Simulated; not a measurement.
**Cr(100) / 1 layer Au(100) / Cr(100): conductance against the functional**

A convergence study of Cr(100) / 1 layer Au(100) / Cr(100) over the functional.

Calculated with an electronic-structure code; plane-wave DFT, LDA, PAW files; ballistic transport by layer matching (Landauer), zero bias, in the first sound run; inputs show where later runs differ.

### 1. Starting point

The cell holds 14 atoms: 13 Cr and 1 Au. Its edges and angles: a = 2.884 Å, b = 2.884 Å, c = 20.784 Å, α = 90.0°, β = 90.0°, γ = 90.0°. It derives from Cr and Au. Regions: lead, 13 atoms (13 Cr); films, 1 atom (1 Au). The structure is stacked along c, and the current runs across the ab planes.

### 2. Rung 1

This rung of a ladder sets the functional to lda, with a cutoff of 420 eV. Energies from -0.27 to 0.27 eV in steps of 0.036 eV cover the slope of the Fermi function at 300 K, so the program can form a conductance.

File input.yaml:

```yaml
crystal:
  lattice:
    - [2.8839, 0.0, 0.0]
    - [0.0, 2.8839, 0.0]
    - [0.0, 0.0, 20.7842745223]
  atoms:
    - { symbol: Cr, position: [0.0, 0.0, 0.0346884852] }
    - { symbol: Cr, position: [0.5, 0.5, 0.1040654557] }
    - { symbol: Cr, position: [0.0, 0.0, 0.1734424262] }
    - { symbol: Cr, position: [0.5, 0.5, 0.2428193967] }
    - { symbol: Cr, position: [0.0, 0.0, 0.3121963672] }
    - { symbol: Cr, position: [0.5, 0.5, 0.3815733376] }
    - { symbol: Au, position: [0.0, 0.0, 0.4653115148] }
    - { symbol: Cr, position: [0.5, 0.5, 0.5490496919] }
    - { symbol: Cr, position: [0.0, 0.0, 0.6184266624] }
    - { symbol: Cr, position: [0.5, 0.5, 0.6878036328] }
    - { symbol: Cr, position: [0.0, 0.0, 0.7571806033] }
    - { symbol: Cr, position: [0.5, 0.5, 0.8265575738] }
    - { symbol: Cr, position: [0.0, 0.0, 0.8959345443] }
    - { symbol: Cr, position: [0.5, 0.5, 0.9653115148] }
kpoints:
  mp_grid: { grid: [11, 11, 2] }
hamiltonian:
  xc: lda
scf:
  occupations: { method: fermi_dirac, width: 0.1 }
output:
  transmission:
    leads: [[0, 1]]
    kmesh: [16, 16]
    e_range: [-0.27, 0.27]
    de: 0.036
```

On the command line:

```console
> dft run input.yaml --threads 4 --pin off --max-ram 8192MiB --backend cpu --events-out ev --progress --plain --runs-dir out
```

Numbers of over 12 decimals in the logs are rounded to 6 here.

The program printed:

```text
Engine: dft, x86_64-unknown-linux-gnu
Pseudopotentials: kind: paw
Pseudopotential: Cr, paw, valence charge 14, recommended cutoff 420 eV (normal), Cr.paw
Pseudopotential: Au, paw, valence charge 19, recommended cutoff 420 eV (normal), Au.paw
Functional definition: SPW92
  exchange = slater_x
  correlation = pw_c
Crystal: 14 atoms, lattice volume = 172.860 Å³
Basis set: ecut = 420 eV, 3361 PW (Γ)
Bands: 121, of which v1, the nominal top of the filled ones, is band 101 counted from 1 (100 counted from 0)
Symmetry: 16 space group operations
Space group: P4/mmm (ITA 123), of the structure as read, at distance tolerance 5.6e-5 Å
k-points: 42 of 242
Non-local potential: Cr, projectors of the file, l = 0: 3, l = 1: 2, l = 2: 3, l = 3: 1
Non-local potential: Au, projectors of the file, l = 0: 3, l = 1: 2, l = 2: 2, l = 3: 1
PAW form: soft (Blöchl's): semilocal exchange-correlation on the pseudo side does not see the compensation charge
PAW frozen core: Cr, regenerated for the run's functional, and the local potential with it (the file was generated under x = pbe(κ = 0.804, μ = 0.219515), c = pbe(β = 0.066725))
PAW frozen core: Au, regenerated for the run's functional, and the local potential with it (the file was generated under x = pbe(κ = 0.804, μ = 0.219515), c = pbe(β = 0.066725))
PAW one-centre angular grid: Cr, 590 points (default); XC on 64 Gauss nodes
PAW one-centre angular grid: Au, 590 points (default); XC on 64 Gauss nodes
Initial density: superposition of atomic densities (neutral atoms: chi_scale 0, normalization atom), corrected by the library's trained network
Initial wavefunctions: pseudopotential atomic-orbital guess
Functional: x = slater, c = lda
SCF iter   1: F=—  HF=-56063.068278 eV  |F-HF|=—  |Δ(HF+E_count)|=         —  Δρ=5.93e-2  dr2=7.59e1  ethr=1.77e-3  ⟨swp⟩=4.4  Hψ=15444  notcnv=0
preconditioner: auto → Kerker (q_TF=auto, 2.798 Å⁻¹)  [metal: Δε(μ)=0.006 eV  Ē_g=3.638 eV  σ=0.100 eV  W_gap=0.01  n_scr=62 (ndim 8)  ℏωp=26.6 eV  f_vac=0.000  D(μ)=11.46/eV (n_scr^D=134)]
SCF iter   2: F=—  HF=-56062.667068 eV  |F-HF|=—  |Δ(HF+E_count)|=   4.01e-1  Δρ=2.38e-2  dr2=2.14e1  ethr=1.77e-3  ⟨swp⟩=2.0  Hψ=6365  notcnv=0
SCF iter   3: F=—  HF=-56062.508084 eV  |F-HF|=—  |Δ(HF+E_count)|=   1.59e-1  Δρ=3.68e-3  dr2=1.48e0  ethr=1.77e-3  ⟨swp⟩=2.2  Hψ=5911  notcnv=0
SCF iter   4: F=—  HF=-56062.491365 eV  |F-HF|=—  |Δ(HF+E_count)|=   1.67e-2  Δρ=1.84e-3  dr2=1.78e-2  ethr=7.38e-4  ⟨swp⟩=2.0  Hψ=6062  notcnv=0
SCF iter   5: F=—  HF=-56062.489707 eV  |F-HF|=—  |Δ(HF+E_count)|=   1.66e-3  Δρ=9.01e-4  dr2=2.61e-3  ethr=8.88e-6  ⟨swp⟩=2.0  Hψ=6619  notcnv=0
SCF iter   6: F=—  HF=-56062.489355 eV  |F-HF|=—  |Δ(HF+E_count)|=   3.52e-4  Δρ=2.56e-4  dr2=1.10e-3  ethr=1.30e-6  ⟨swp⟩=2.0  Hψ=6752  notcnv=0
SCF iter   7: F=—  HF=-56062.489329 eV  |F-HF|=—  |Δ(HF+E_count)|=   2.64e-5  Δρ=9.93e-5  dr2=1.10e-4  ethr=5.49e-7  ⟨swp⟩=1.2  Hψ=5091  notcnv=0
SCF iter   8: F=—  HF=-56062.489332 eV  |F-HF|=—  |Δ(HF+E_count)|=   3.84e-6  Δρ=4.21e-5  dr2=2.22e-5  ethr=5.49e-8  ⟨swp⟩=1.1  Hψ=5085  notcnv=0
SCF iter   9: F=—  HF=-56062.489320 eV  |F-HF|=—  |Δ(HF+E_count)|=   1.27e-5  Δρ=8.91e-6  dr2=3.01e-7  ethr=1.10e-8  ⟨swp⟩=1.2  Hψ=5094  notcnv=0
SCF iter  10: F=-56062.489320 eV  HF=-56062.489320 eV  |F-HF|=1.85e-8  |Δ(HF+E_count)|=   1.98e-8  Δρ=2.50e-6  dr2=1.99e-8  ethr=4.98e-11  ⟨swp⟩=3.2  Hψ=10856  notcnv=0
SCF 1 converged in 10 iterations: F = -56062.489320 eV  dr2 = 1.99e-8
  greatest PAW one-centre occupation: 1.003 electrons in one spin orbital (limit 2), on the Au atom at site 6 (counted from 0), in its partial waves of l = 0
transmission: 126 of 1215 steps passed
transmission: 243 of 1215 steps passed
[...]
transmission: 1215 of 1215 steps passed
SCF converged after 10 iterations
Free energy (F): -56062.489320 eV
Harris-Foulkes:  -56062.489320 eV  (|F-HF|=1.85e-8)
Internal energy: -56062.054696 eV  (E = F + TS)
E sigma→0 (E₀):  -56062.272008 eV
Entropy (-TS):   -0.434624 eV (-31.045 meV/atom)
Fermi energy:    18.513540 eV
--- Per-component energies (eV) ---
  E_band       = -2252.083334
  E_kinetic    = 5059.016152
  E_local      = -17466.325477  (includes V_loc(G=0)·N_el)
  E_nonlocal   = 1156.100854
  E_hartree    = 7533.665949
  E_xc         = -2031.590477
  E_vxc        = -2590.082301  (∫ρ·V_xc dr)
  E_paw        = -24247.971433  (= ΣΔE_a)
  E_vpaw       = -3478.125942  (= ΣTr[D̂ρ^β])
  E_aug_tail   = 0.005925  (compensation charges beyond the density's cutoff)
  E_ewald      = -26070.225527
  E_core_change = 5.269339  (= ΣΔE_core)
  E_smearing   = -0.434624  (= −TS)
  E_closure    = 0.000000  (closes the sum)
  Σ components = -56062.489320   (vs F -56062.489320, Δ=0.00e0)
--- Band table (eV; the first three rows and the last of 42) ---
  k-point 0: bands = [... 97 lower, 18.0239, 18.0853, 18.2631, 18.3463, 18.3463, 18.5030, 18.5345, 18.5345, ... 16 higher]
  k-point 1: bands = [... 97 lower, 18.0769, 18.0769, 18.2047, 18.2047, 18.2858, 18.5656, 18.5930, 18.7136, ... 16 higher]
  k-point 2: bands = [... 97 lower, 18.1135, 18.1463, 18.3708, 18.3971, 18.4060, 18.5196, 18.6471, 18.6898, ... 16 higher]
  k-point 41: bands = [... 97 lower, 18.8021, 18.8880, 18.9435, 19.5130, 19.5355, 19.5574, 19.6122, 19.6288, ... 16 higher]
--- Transmission ---
  basis      : 69 plane waves across, 27 finite elements along
  points     : 45, standing for a mesh of 16 x 16
  filling    : by the input's occupations and mesh, since the crystals that have channels conduct as metals do. If one of these is a semiconductor, that mesh has misplaced its level
  energies   : 16 from -0.270000 to 0.270000 eV about the Fermi level, 0.036000 eV apart; the leads are filled to 0.000000 eV, and channels, transmission and decay are at 0.018000 eV
  crystal 0  : Cr1, at the sites [0, 1], period 1.4419 Å, over 18.75 Å; its Hamiltonian steps by up to 5.6 meV
    offset         : up to 0.0000 Å between an atom of the period and one for which it stands
    filled         : 8.9 meV under the level at which it is neutral
    channels       : 1.398438e0 a spin
    conductance    : 1.2874e15 S/m² at 300 K; may be off by some 0.0 % by where its bands' edges are placed, 12.6 % from the k-mesh, 0.1 % from the distance to neutral
    slowest decay  : 0.0345 /Å at (0.2500, 0.1875)
  junction   : crystal 0 to crystal 0, -0.70 to 18.64 Å
    transmission   : 3.580849e-1 a spin
    conductance    : 3.3177e14 S/m² at 300 K (3.0210e14 on every other point, 3.2994e14 on every other energy)
    error estimate : 0.6 % from the energy spacing and 0.0 % from band edges of the leads and from resonances (wavevectors taken as independent; lower de), 22.8 % from the k-mesh, 5.0 % from the steps of its leads' Hamiltonians or their offsets (lay more layers), 1.4 % from the distance to neutral
    resistance     : 2.2374e-3 Ω µm² beyond half of each lead's own
```

Elapsed: 31 s, on 4 threads of Intel Xeon Platinum 8488C (Sapphire Rapids), shared host; peak memory 1.2 GiB; 1.8 min of CPU time.

This run has no spin polarisation, although Cr can carry a moment.

Numbers from this step:

- free energy: -56062.4893 eV
- energy at zero smearing: -56062.2720 eV
- Fermi energy: 18.51 eV
- cell area: 8.317 Å²
- step of the lead's potential: 5.6 meV
- ballistic conductance of the lead: 1.29e15 S/m²
- estimated errors of the lead's conductance: 0, 12.6, 0.1 % (band edges, k-mesh, distance from neutral)
- lead conductance per cell: 1.382 G₀
- conductance of the junction: 3.32e14 S/m²
- junction conductance per cell: 0.3561 G₀
- estimated errors of the junction's conductance: 0.6, 0, 22.8, 5, 1.4 % (energy step, band edges, k-mesh, leads' steps, distance from neutral)
- area resistance that the stack adds (contact term taken off, spin by spin): 2.237 fΩ m²

Per spin. Table of transmission, zone mean by energy, zero at the Fermi level:

```tsv
energy (eV)	transmission, zone mean
-0.270	0.438
-0.234	0.460
-0.198	0.414
-0.162	0.378
-0.126	0.374
-0.090	0.329
-0.054	0.319
-0.018	0.345
0.018	0.358
0.054	0.404
0.090	0.395
0.126	0.409
0.162	0.396
0.198	0.421
0.234	0.445
0.270	0.441
```

Per spin. Open channels, zone mean, lead against energy, zero at the Fermi level:

```tsv
energy (eV)	open channels, zone mean, lead
-0.270	1.24
-0.234	1.32
-0.198	1.37
-0.162	1.27
-0.126	1.27
-0.090	1.30
-0.054	1.37
-0.018	1.40
0.018	1.40
0.054	1.37
0.090	1.41
0.126	1.45
0.162	1.45
0.198	1.49
0.234	1.55
0.270	1.68
```

Transmission over k1 and k2. At -0.0180 eV from the Fermi level (the log's summary may quote the solved energy on the other side of it).

Ten even steps from '_' (0.00) to '@' (1.99):
```
@@##________++******++________##
________________..______________
________________..______________
____________::......::__________
__________==--::..::--==________
**++____::--::::::::::--::____++
==**____..::::::--::::::..____**
++**........::--==--::........**
==**____..::::::--::::::..____**
**++____::--::::::::::--::____++
__________==--::..::--==________
____________::......::__________
________________..______________
________________..______________
@@##________++******++________##
@@@@________**==++==**________@@
```
Columns: k1 (b1) from -0.5 to 0.438; rows upwards: k2 (b2) from -0.5 to 0.438.

The lead's potential steps by 5.6 meV from period to period, small in itself. The program estimates the junction's conductance to 23 % from the k-mesh, 1.4 % from the leads' distance from neutral and 5 % from their steps.

By hand: 1/G − 1/G_lead = 1/0.3318 − 1/1.287 = 2.24 fΩ m² with G in 10¹⁵ S/m².

### 3. Rung 2

This rung of a ladder sets the functional to pbesol, with a cutoff of 420 eV.

This step: plane-wave DFT, PBEsol, PAW files; ballistic transport by layer matching (Landauer), zero bias.

Changes to input.yaml since step 2:

```diff
@@ -23,3 +23,3 @@
 hamiltonian:
-  xc: lda
+  xc: pbesol
 scf:
```

The program printed:

```text
[...]
Crystal: 14 atoms, lattice volume = 172.860 Å³
Basis set: ecut = 420 eV, 3361 PW (Γ)
Bands: 121, of which v1, the nominal top of the filled ones, is band 101 counted from 1 (100 counted from 0)
Symmetry: 16 space group operations
[...]
k-points: 42 of 242
[...]
--- Transmission ---
  basis      : 69 plane waves across, 27 finite elements along
  points     : 45, standing for a mesh of 16 x 16
[...]
filled         : 9.8 meV under the level at which it is neutral
    channels       : 1.398438e0 a spin
[...]
slowest decay  : 0.0350 /Å at (0.2500, 0.1875)
  junction   : crystal 0 to crystal 0, -0.70 to 18.64 Å
    transmission   : 3.418549e-1 a spin
[...]
resistance     : 2.4281e-3 Ω µm² beyond half of each lead's own
[key lines of the parts left out:]
SCF converged after 10 iterations
Free energy (F): -56544.859131 eV
Fermi energy:    18.724562 eV
```

Elapsed: 30 s, on 4 threads; peak memory 1.2 GiB.

Numbers from this step:

```yaml
free_energy: -56544.8591 eV
energy_at_zero_smearing: -56544.6454 eV
fermi_energy: 18.72 eV
ballistic_conductance_of_the_lead: 1.24e15 S/m²
estimated_errors_of_the_lead_s_conductance: 0.1, 13.4, 0.6 % (band edges, k-mesh, distance from neutral)
lead_conductance_per_cell: 1.328 G₀
conductance_of_the_junction: 3.09e14 S/m²
junction_conductance_per_cell: 0.3317 G₀
estimated_errors_of_the_junction_s_conductance: 0.7, 1.6, 22.6, 5.7, 2.4 % (energy step, band edges, k-mesh, leads' steps, distance from neutral)
area_resistance_that_the_stack_adds_contact_term_taken_off_spin_by_spin: 2.428 fΩ m²
```

Per spin. Transmission, zone mean against energy, zero at the Fermi level:

```tsv
energy (eV)	transmission, zone mean
-0.270	0.434
-0.234	0.440
-0.198	0.382
-0.162	0.374
-0.126	0.360
-0.090	0.298
-0.054	0.264
-0.018	0.307
0.018	0.342
0.054	0.395
0.090	0.388
0.126	0.403
0.162	0.398
0.198	0.412
0.234	0.428
0.270	0.422
```

The conductance of the junction is 3.1e14 S/m², 6.8 % under the 3.3e14 S/m² of the last finished run, within the error estimates, leads' steps apart, of 23 and 23 %.

### 4. Rung 3

This rung of a ladder sets the functional to pbe, with a cutoff of 420 eV.

This step: plane-wave DFT, PBE, PAW files; ballistic transport by layer matching (Landauer), zero bias.

Changes to input.yaml since step 3:

```diff
@@ -23,3 +23,3 @@
 hamiltonian:
-  xc: pbesol
+  xc: pbe
 scf:
```

The program printed:

```text
[...]
Crystal: 14 atoms, lattice volume = 172.860 Å³
Basis set: ecut = 420 eV, 3361 PW (Γ)
Bands: 121, of which v1, the nominal top of the filled ones, is band 101 counted from 1 (100 counted from 0)
Symmetry: 16 space group operations
[...]
k-points: 42 of 242
[...]
--- Transmission ---
  basis      : 69 plane waves across, 27 finite elements along
  points     : 45, standing for a mesh of 16 x 16
[...]
filled         : 9.7 meV under the level at which it is neutral
    channels       : 1.335938e0 a spin
[...]
slowest decay  : 0.0167 /Å at (0.3125, 0.1250)
  junction   : crystal 0 to crystal 0, -0.70 to 18.64 Å
    transmission   : 3.433280e-1 a spin
[...]
resistance     : 2.4436e-3 Ω µm² beyond half of each lead's own
[key lines of the parts left out:]
SCF converged after 10 iterations
Free energy (F): -57058.553149 eV
Fermi energy:    18.878464 eV
```

Elapsed: 30 s, on 4 threads; peak memory 1.2 GiB.

Numbers from this step:

```yaml
free_energy: -57058.5531 eV
energy_at_zero_smearing: -57058.3403 eV
fermi_energy: 18.88 eV
step_of_the_lead_s_potential: 5.8 meV
ballistic_conductance_of_the_lead: 1.23e15 S/m²
estimated_errors_of_the_lead_s_conductance: 0.1, 13.5, 0.7 % (band edges, k-mesh, distance from neutral)
lead_conductance_per_cell: 1.323 G₀
conductance_of_the_junction: 3.07e14 S/m²
junction_conductance_per_cell: 0.3298 G₀
estimated_errors_of_the_junction_s_conductance: 0.7, 1.4, 23.4, 5.9, 2.3 % (energy step, band edges, k-mesh, leads' steps, distance from neutral)
area_resistance_that_the_stack_adds_contact_term_taken_off_spin_by_spin: 2.444 fΩ m²
```

Per spin. Table of transmission, zone mean by energy, zero at the Fermi level:

```tsv
energy (eV)	transmission, zone mean
-0.270	0.434
-0.234	0.447
-0.198	0.395
-0.162	0.372
-0.126	0.355
-0.090	0.296
-0.054	0.264
-0.018	0.305
0.018	0.343
0.054	0.380
0.090	0.392
0.126	0.383
0.162	0.390
0.198	0.409
0.234	0.425
0.270	0.424
```

The conductance of the junction is 3.1e14 S/m², 0.58 % under the 3.1e14 S/m² of the last finished run, within the error estimates, leads' steps apart, of 23 and 23 %.

(Part 1 of 2 ends here.)

[Logs are printed without paths, hosts, clocks, repeated set-up lines and the standing remarks that a program may print on its own settings, such as how far it seeks lower states.]

[Hosts, paths, dates, database ids (printed as entryN), source tags and the programs' standing remarks are cut or masked in the printed files.]
